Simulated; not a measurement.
Entries from a set of simulations; values are calculated unless marked as measured.

```json
{"subject": "TiSb3, from a guessed structure to a relaxed one", "lattice_ang": [[-0.0, 3.6446, 3.6446], [3.6446, -0.0, 3.6446], [3.6446, 3.6446, 0.0]], "atoms": [["Sb", 0.5, 0.5, 0.5], ["Sb", 0.75, 0.75, 0.75], ["Sb", 0.25, 0.25, 0.25], ["Ti", 0.0, 1.0, 1.0]], "method": "DFT, PBE, plane-wave PAW, files of the set soft_1, scalar-relativistic, no spin, cell and ions relaxed at zero pressure; PAW set soft_1", "program": "unnamed code", "settings": "cutoff 420 eV, 6×6×6 k-mesh, Fermi-Dirac occupations, smearing width 0.05 eV, PAW set soft 1", "cost": "1 run, 6 s in all on 4 threads of Intel Xeon Platinum 8488C (Sapphire Rapids), shared host (the runs of this entry)", "notes": "Spin-orbit coupling is left out, which can matter for elements this heavy. The runs have no spin, and magnetism wasn’t tested.", "results": {"space_group_relaxed": "Fm-3m", "conventional_cell": "a = 7.289, b = 7.289, c = 7.289 Å; α = 90.0°, β = 90.0°, γ = 90.0°", "volume_per_atom": "24.21 Å³ (guess 25.84)"}}
```

[Logs are printed without paths, hosts, clocks, repeated set-up lines and the standing remarks that a program may print on its own settings, such as how far it seeks lower states.]

[Hosts, paths, dates, database ids (printed as entryN), source tags and the programs' standing remarks are cut or masked in the printed files.]
